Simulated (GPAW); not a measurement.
## C chain with one O atom in line: current against bias, fitted and tested on a withheld row

System: C chain with one O atom in line, 12 C and 1 O in the cell. Cell as run: a = 9.000, b = 9.000, c = 16.420 Å, angles 90.0, 90.0, 90.0°, 13 atoms. From the study “The basis that the transmission of a C chain with one O atom in line needs”.

Method: GPAW LCAO, PAW setups; Landauer transmission from Green's functions with principal layers (ASE), zero bias; GPAW LCAO, PAW setups; Landauer transmission from Green's functions with principal layers (ASE), zero bias (GPAW 26.7.0). Settings shared by all rows: DZP basis, PBE, grid spacing 0.18 Å, smearing width 0.1 eV, energies (-3, 3, 0.075) eV, broadening 0.0001 eV, 1×1×5 SCF mesh, 22 k-points along the leads, period 5.12 Å, temperature 77 K. The geometry was built from estimated bond lengths and not relaxed, so the numbers describe this model structure. The currents use the zero-bias T(E) throughout, which holds only while the bias is small against the distance to the nearest feature.

Current through one cell, from the zero-bias transmission. not self-consistent under bias; the bias window is split evenly.

Computed values, one withheld:

```
bias (V)  current (μA)
     0.1          12.8
     0.2          25.6
     0.5             ?
       1         127.9
     1.5         191.4
       2         254.3
```

What current should the row at bias = 0.5 V hold? Fit a suitable law to the other rows.

**Law.** With a transmission fixed at zero bias and a window split evenly, the current is odd in the bias: the first term is the conductance and the next ones follow the change of the transmission across the window. In symbols, I = c1 V + c3 V³ + c5 V⁵, with current in μA.

**Fit.** Least squares on 5 rows gives c1 = 128.096, c3 = -0.19586 and c5 = -0.010163.

```
bias (V)  computed     fit  computed − fit
     0.1      12.8   12.81           -0.01
     0.2      25.6   25.62           -0.02
       1     127.9  127.89            0.01
     1.5     191.4  191.41           -0.01
       2     254.3  254.30            0.00
```

In this fit the linear term is a conductance of 1.65 G₀ (G₀ = 77.48 μS).

**Prediction.** At bias = 0.5 V the law predicts 64.02 μA. The computed value is 64.0 μA, within one unit of its last digit of the prediction. The row lies between fitted rows, so this is an interpolation. The miss is of the size of the rounding of the printed values.

The run (GPAW, transmission, PBE, LCAO, C12O, 13 atoms, k-mesh 1×1×5, basis dzp, transverse mesh 1×1) took 25 s on 1 thread of Arm Neoverse V2, shared host.

[Logs are printed without paths, hosts, clocks, repeated set-up lines and the standing remarks that a program may print on its own settings, such as how far it seeks lower states.]

[Hosts, paths, dates, database ids (printed as entryN), source tags and the programs' standing remarks are cut or masked in the printed files.]
